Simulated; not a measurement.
# MgI2/MgI2 (1T bilayer): band gap by G0W0 on PBE

Aim: the quasiparticle gap of MgI2/MgI2 (1T bilayer), starting from PBE.

Program: an electronic-structure code. Level of theory: PBE, then G0W0 on it, plane waves, PAW. Results are calculated unless marked as measured.

Report form: the programs' logs are mostly left out.

## Step 1: The structure

The cell holds 6 atoms: 2 Mg and 4 I. Cell: a = 4.210 Å, b = 4.210 Å, c = 47.000 Å, α = 90.0°, β = 90.0°, γ = 120.0°. It derives from I2Mg1. Regions: layer 1 (MgI2), 3 atoms (1 Mg and 2 I); layer 2 (MgI2), 3 atoms (1 Mg and 2 I). Vacuum lies along c.

The start is a generated structure, not a measured one. At the settings of the band run the largest force is still 0.10 eV/Å. Spin-orbit coupling is left out unless a step names it. The default PAW set here is soft_2. Its files were made with PBE. The Coulomb interaction is cut off across the vacuum.

## Step 2: Relaxation

A relaxation at this level of theory: leftover forces would pass straight into the levels.

This step: DFT, PBE-D3(BJ), plane waves, PAW.

Input file input.yaml:

```yaml
crystal:
  lattice:
    - [4.21, 0.0, 0.0]
    - [-2.105, 3.6459669499, 0.0]
    - [0.0, 0.0, 47.0]
  atoms:
    - { symbol: Mg, position: [0.0, 0.0, 0.4304255319] }
    - { symbol: I, position: [0.3333333333, 0.6666666667, 0.4659574468] }
    - { symbol: I, position: [0.6666666667, 0.3333333333, 0.3948936171] }
    - { symbol: Mg, position: [0.3333333333, 0.6666666667, 0.5695744681] }
    - { symbol: I, position: [0.0, 0.0, 0.6051063829] }
    - { symbol: I, position: [0.6666666667, 0.3333333333, 0.5340425532] }
  periodic: [true, true, false]
kpoints:
  mp_grid: { grid: [6, 6, 1] }
hamiltonian:
  xc: pbe
  dispersion: d3bj
scf:
  occupations: { method: fermi_dirac, width: 0.02 }
relax:
  f_tol: 0.01
  max_steps: 100
  cell: {}
```

Command:

```console
dft run input.yaml --threads 4 --pin off --max-ram 17510MiB --backend cpu --events-out ev --progress --plain --runs-dir out
```

Elapsed: 34 s, on 4 threads of Arm Neoverse V1, shared host; peak memory 1.1 GiB.

Relaxation path:

| step | energy less that of the first step (eV) | largest force component (eV/Å) | volume (Å³) |
| --- | --- | --- | --- |
| 1 | 0.0000 | 0.2251 | 721.43 |
| 2 | -0.0280 | 0.1762 | 711.60 |
| 3 | -0.0400 | 0.0746 | 706.94 |
| 4 | -0.0476 | 0.0166 | 695.59 |
| 5 | -0.0479 | 0.0064 | 693.85 |
| 6* | -0.0472 | 0.0064 | 693.85 |

Relaxation steps marked * repeat the geometry before them on a plane-wave basis chosen anew for their cell, so energy and pressure can jump there.

Forces are held to the 6 operations that the run works with; a distortion that breaks them can't arise in this run.

| cell as run | before | after | change |
| --- | --- | --- | --- |
| a (Å) | 4.210 | 4.129 | -1.9 % |
| b (Å) | 4.210 | 4.129 | -1.9 % |

The atoms that moved most (Å, along periodic axes as changes of fractional coordinates times the final cell, across vacuum about the mean position):

| atom | dx | dy | dz | length |
| --- | --- | --- | --- | --- |
| I3 | 0.000 | 0.000 | -0.163 | 0.163 |
| I5 | 0.000 | 0.000 | 0.163 | 0.163 |
| Mg4 | 0.000 | 0.000 | 0.153 | 0.153 |
| Mg1 | 0.000 | 0.000 | -0.152 | 0.152 |
| I2 | 0.000 | 0.000 | -0.146 | 0.146 |
| I6 | 0.000 | 0.000 | 0.146 | 0.146 |

Final coordinates:

```xyz
6
Lattice="4.1288 0.0000 0.0000 -2.0644 3.5756 0.0000 0.0000 0.0000 47.0000" Properties=species:S:1:pos:R:3
Mg    0.0000    0.0000   20.0775
I     0.0000    2.3837   21.7541
I     2.0644    1.1919   18.3974
Mg    0.0000    2.3837   26.9226
I     0.0000    0.0000   28.6025
I     2.0644    1.1919   25.2458
```

## Step 3: Bands along the symmetry lines

The cheap functional maps the bands first; the places of the edges decide which points the dearer methods must see.

This step: DFT, PBE, plane waves, PAW.

The cell differs from the one that the last finished run ended in (c 47.000 → 43.600 Å).

Input file input.yaml:

```yaml
crystal:
  lattice:
    - [4.1287607801, 0.0, 0.0]
    - [-2.06438039, 3.5756117217, 0.0]
    - [0.0, 0.0, 43.6]
  atoms:
    - { symbol: Mg, position: [0.0, 0.0, 0.4215036239] }
    - { symbol: I, position: [0.3333333333, 0.6666666667, 0.4599560001] }
    - { symbol: I, position: [0.6666666667, 0.3333333333, 0.3829690009] }
    - { symbol: Mg, position: [0.3333333333, 0.6666666667, 0.5785012685] }
    - { symbol: I, position: [0.0, 0.0, 0.6170309991] }
    - { symbol: I, position: [0.6666666667, 0.3333333333, 0.540040629] }
  periodic: [true, true, false]
kpoints:
  mp_grid: { grid: [6, 6, 1] }
  band_path:
    path:
      - [0, 0, 0]
      - [0.5, 0, 0]
      - [0.3333333333333, 0.3333333333333, 0]
      - [0, 0, 0]
    npoints: 10
hamiltonian:
  xc: pbe
scf:
  occupations: { method: fermi_dirac, width: 0.02 }
  n_extra_bands: 6
output:
  eigenvalues: true
  forces: true
  stress: true
  write_density: true
  write_potential: true
  elf: true
  volumetric_format: npy
```

Run time: 22 s. Hardware: 4 threads; peak memory 1.4 GiB.

Numbers from this step:

- filled bands: 44
- gap: 3.545 eV
- valence top at: Γ
- conduction bottom at: M
- least direct gap: 3.956 eV
- cell height: 43.60 Å
- thickness between outer atoms: 10.21 Å
- ionisation potential (top face): 6.324 eV
- electron affinity (top face): 2.779 eV

The gap is indirect, with the least direct gap 0.41 eV higher.

The electronic bands at the labelled points (eV, zero at the top of the highest nominally filled band):

| point | band 41 | band 42 | band 43 | band 44 | band 45 | band 46 | band 47 | band 48 |
| --- | --- | --- | --- | --- | --- | --- | --- | --- |
| Γ | -0.05 | -0.05 | 0.00 | 0.00 | 3.96 | 4.44 | 4.90 | 4.96 |
| halfway | -0.75 | -0.35 | -0.30 | -0.19 | 4.46 | 4.57 | 5.45 | 5.66 |
| M | -0.87 | -0.66 | -0.57 | -0.44 | 3.54 | 3.69 | 5.27 | 5.36 |
| halfway | -1.00 | -0.87 | -0.72 | -0.60 | 4.10 | 4.24 | 5.96 | 6.05 |
| K | -1.03 | -0.85 | -0.84 | -0.67 | 4.35 | 4.41 | 6.06 | 6.34 |
| halfway | -0.81 | -0.74 | -0.52 | -0.29 | 4.74 | 4.87 | 5.95 | 5.96 |
| Γ | -0.05 | -0.05 | 0.00 | 0.00 | 3.96 | 4.44 | 4.90 | 4.96 |

ELF in the ca plane at fractional y = 0.000, with atoms of Mg and I within 0.2 Å of it. It is the smooth field of the valence electrons, not physical close to the nuclei.

Ten even steps from '0' (0.00) to '9' (0.81), each cell a mean:
```
00000000000000000000110344301100000000000003
00000000000000000012331122113321000001221102
00000000000000002356775200257764200035665421
00000000000000124688887412588887510258888741
00000000000000136899888522588898610279999962
00000000000000246899888512588898610279999962
00000000000000135789898522589888510268999851
00000000000000013567887311378876300146777531
00000000000000001234553011035542100013343211
00000000000000000001110244201110000000000002
00000000000000000000000433400000000000000003
```
Columns run along c (16.0 Å, from fractional 0.22 to 0.59 of the cell), rows up along a (4.1 Å). Atoms in or near the plane, at fractional coordinates: Mg at (0.42, 0.00).

Electrostatic potential energy in the ca plane at fractional y = 0.000, with atoms of Mg and I within 0.2 Å of it. With pseudopotentials it is smooth inside the atoms' cores, unlike the true potential.

Ten even steps from '0' (-18 eV) to '9' (0 eV), each cell a mean:
```
99999999999999999999862000036899999999999998
99999999999999999999875100157899999999999988
99999999999999999998877544577889999999888888
99999999999999999987777777777778999998777777
99999999999999999876567888876567899987556666
99999999999999999875567888876557899987556666
99999999999999999976667888876668999987666776
99999999999999999988777666677788999998878877
99999999999999999998876311367889999999988888
99999999999999999999873000047899999999999998
99999999999999999999862000026899999999999998
```
Columns run along c (16.0 Å, from fractional 0.22 to 0.59 of the cell; values clipped at the 3rd and 97th percentile), rows up along a (4.1 Å). Atoms in or near the plane, at fractional coordinates: Mg at (0.42, 0.00).

## Step 4: The quasiparticle correction

Now the one-shot GW correction: screening in the RPA, then the self-energy of the levels asked for.

This step: G0W0 on PBE, plane waves, PAW.

input.yaml, the sections that differ from step 3:

```yaml
kpoints:
  mp_grid: { grid: [3, 3, 1] }
scf:
  occupations: { method: fixed }
  convergence: { dr2_threshold: 1.0e-10 }
gw:
  n_empty_bands: 949
  ecut_chi: 75.0
  qp_bands: [v2, c2]
  qp_kpoints: band_edges
  screening: { model: contour_deformation }
# crystal, hamiltonian: as in step 3
# output: removed
```

Elapsed: 12 min, on 4 threads; peak memory 13 GiB; 45 min of CPU time.

This step gave:

- bands summed: 993
- plane waves in the screening matrix: 895
- q-points in the mesh: 9
- G0W0 gap on the mesh: 5.698 eV
- k of the valence top: 0, 0, 0
- k of the conduction bottom: 0, 0, 0
- starting gap on the mesh: 3.943 eV
- Z at the valence top: 0.7866
- Z at the conduction bottom: 0.8177
- least direct G0W0 gap on the computed points: 5.698 eV

The gap on the mesh goes from 3.94 eV to 5.70 eV, a correction of +1.75 eV. Between the two edge states, bare exchange in place of the xc potential would open the gap by 6.93 eV, and correlation takes back 5.18 eV. The start differs from the 3.54 eV found before because this mesh misses an edge.

Limits: finite bands, cutoff and mesh; coarse mesh for a sheet; no spin-orbit coupling. v1 is the top filled band, c1 the lowest empty one. The levels before and after the correction (eV, zero at the valence-band top of each column):

|  | conduction bottom | valence top |
| --- | --- | --- |
| Kohn-Sham | 3.94 | 0.00 |
| G0W0 | 5.70 | 0.00 |

|  | level | occupation | energy (eV) |
| --- | --- | --- | --- |
| Kohn-Sham | Γ v2-v1 | 2 | 0.000 |
| Kohn-Sham | Γ c1 | 0 | 3.943 |
| Kohn-Sham | Γ c2 | 0 | 4.431 |
| G0W0 | Γ v2-v1 | 2 | 0.000 |
| G0W0 | Γ c1 | 0 | 5.698 |
| G0W0 | Γ c2 | 0 | 6.293 |

How the two edges are built up, in eV (the quasiparticle level is the starting level plus Σx plus Σc less Vxc):

| run | edge | start | Σx | Σc | Vxc | Z | QP |
| --- | --- | --- | --- | --- | --- | --- | --- |
| G0W0 | valence top | -6.29 | -17.94 | 1.77 | -15.08 | 0.79 | -7.39 |
| G0W0 | conduction bottom | -2.35 | -6.79 | -3.41 | -10.86 | 0.82 | -1.69 |

## Step 5: What spin-orbit coupling does to the gap

The many-body steps leave out spin-orbit coupling, so its effect is taken from a two-component run, with twice the bands.

This step: DFT, PBE with spin-orbit coupling, plane waves, PAW.

input.yaml, the sections that differ from step 4:

```yaml
kpoints:
  mp_grid: { grid: [6, 6, 1] }
  band_path:
    path: [[0.0, 0.0, 0.0], [0.5, 0.0, 0.0], [0.3333333333, 0.3333333333, 0.0]]
    npoints: 1
scf:
  occupations: { method: fixed }
  n_extra_bands: 12
magnetization:
  noncollinear: true
  spin_orbit: true
output:
  eigenvalues: true
  forces: true
  stress: true
  write_density: true
  write_potential: true
  elf: true
  volumetric_format: npy
# crystal, hamiltonian: as in step 4
# gw: removed
```

Run time: 94 s. Hardware: 4 threads; peak memory 4.1 GiB; 6.2 min of CPU time.

Numbers from this step:

* gap: 3.189 eV
* valence top at: Γ
* conduction bottom at: M
* least direct gap: 3.602 eV
* cell height: 43.60 Å
* thickness between outer atoms: 10.21 Å
* ionisation potential (top face): 5.957 eV
* electron affinity (top face): 2.768 eV

The gap stands −0.36 eV against PBE.

With spin-orbit coupling the PBE gap goes from 3.545 eV to 3.189 eV, a change of −0.356 eV, read at the same corners and edge points and on the mesh. Added to the G0W0 gap, 5.698 eV, it gives 5.342 eV.

## Step 6: Summary of results

```
PBE gap                    : 3.54 eV, indirect
G0W0 gap on the mesh       : 5.70 eV, from k = Γ to k = Γ
with the spin-orbit change : 5.34 eV
GW settings                : 3×3×1 mesh, 949 empty bands, screening to 75 eV
known limits               : not at the basis limit; coarse mesh for a sheet
```

What this shows: The starting gap on the GW mesh lies 0.40 eV above that of the first step, which used other files or more points, so the gap over the zone is lower by roughly that much. The correction moves the gap on the mesh from 3.94 eV to 5.70 eV (+1.75 eV): the valence edge shifts by −1.10 eV and the conduction edge by +0.66 eV on the run's own scale; in a sheet such absolute shifts are far from their band limit. Z is 0.79 and 0.82 at the edges, as usual for well-defined quasiparticles. The GW step took 12 min, about 33 times the 22 s of the PBE step. The run is at finite bands, cutoff and mesh; with a second rung (427 bands and 41 eV gave 5.51 eV, 993 bands and 75 eV 5.70 eV), a line in one over the bands estimates the limit at 5.84 eV on this mesh. The mesh in the plane is coarse for a sheet; gap and any exciton binding can still move on denser ones.

[Paths, hosts, dates, memory and timing lines, banners, echoed tables and standing remarks are left out of the program output.]

[Logs are printed without paths, hosts, clocks, repeated set-up lines and the standing remarks that a program may print on its own settings, such as how far it seeks lower states.]

[Runs of the session that timed out or met a known fault of the program may be left out.]

[Cells called generated may have been cut or substituted from an entry of the Crystallography Open Database or the Materials Project.]

[Hosts, paths, dates, database ids (printed as entryN), source tags and the programs' standing remarks are cut or masked in the printed files.]
